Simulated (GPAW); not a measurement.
```
Work function of Zr2N(OH)2 MXene monolayer at several levels
1.0
     3.20672    0.00000    0.00000
    -1.60336    2.77710    0.00000
     0.00000    0.00000   21.15790
H O Zr N
2 2 2 1
Direct
  0.33333 0.66666 0.33085
  0.66667 0.33333 0.66915
  0.33333 0.66666 0.37713
  0.66667 0.33333 0.62287
  0.66667 0.33333 0.44166
  0.33333 0.66666 0.55834
  0.00000 0.00000 0.50000
# method: GPAW, PAW setups; slab in vacuum (and 2 further levels or steps)
# program: GPAW 26.7.0
# settings of one run: mode pw, cutoff 500 eV, PBE, k mesh (12, 12), fermi-dirac smearing, smearing width 0.05 eV, nbands 160, dipole on, probe 4.8 Å, vac 7 Å
# cost: 9 runs, 39 min in all on 1 thread of Arm Neoverse V1, shared host (the runs of this entry)
# notes: The cell holds an odd number of electrons, so without spin polarisation it must come out metallic and without a moment, whatever its true state. The layer’s cell and atoms come from the relaxation; spin-orbit coupling and temperature are left out.
# work function, upper and lower face: 2.390 and 2.374 eV
# dipole along the normal: -7.7e-4 e Å
```

[Logs are printed without paths, hosts, clocks, repeated set-up lines and the standing remarks that a program may print on its own settings, such as how far it seeks lower states.]

[Hosts, paths, dates, database ids (printed as entryN), source tags and the programs' standing remarks are cut or masked in the printed files.]
